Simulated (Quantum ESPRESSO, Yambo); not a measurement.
Planning a run of Yambo 5.3.0 on BaIBr (1T monolayer (Janus)). The input:

```
HF_and_locXC
gw0
dyson
ppa
em1d
rim_cut
rim_w
RandQpts= 3000000
RandGvec= 100 RL
CUTGeo= "slab z"
RandGvecW= 9 RL
EXXRLvcs= 76 Ry
VXCRLvcs= 304 Ry
Chimod= "HARTREE"
% BndsRnXp
 1 | 114 |
%
NGsBlkXp= 5 Ry
% LongDrXp
 1 | 1 | 0 |
%
% GbndRnge
 1 | 114 |
%
DysSolver= "n"
ExtendOut
PPAPntXp= 27.21138 eV
% QPkrange
 1 | 1 | 25 | 28 |
 4 | 4 | 25 | 28 |
%
```

```sh
OMP_NUM_THREADS=1 mpirun -n 4 yambo -F gw1.in -J gw1 -C gw1 > gw1.log
```

The stored states that it reads are on a 6×6×1 mesh. The cell holds 3 atoms: 1 Ba, 1 Br and 1 I. Cell: a = 5.066 Å, b = 5.066 Å, c = 17.000 Å, α = 90.0°, β = 90.0°, γ = 120.0°. Vacuum lies along c.

**Question.** Estimate wall time and host memory on 4 MPI ranks of Arm Neoverse V1, shared host.

It took 8.5 min; on shared hardware allow 4.3 min to 17 min. Peak host memory was 4.7 GiB.

The screening grows as filled bands × empty bands × pairs of k points, times the square of the screening basis for the matrix.

[Paths, hosts, dates, memory and timing lines, banners, echoed tables and standing remarks are left out of the program output.]

[Logs are printed without paths, hosts, clocks, repeated set-up lines and the standing remarks that a program may print on its own settings, such as how far it seeks lower states.]

[Runs of the session that timed out or met a known fault of the program may be left out.]

[Hosts, paths, dates, database ids (printed as entryN), source tags and the programs' standing remarks are cut or masked in the printed files.]

[This study's Quantum ESPRESSO runs used version 7.5.]
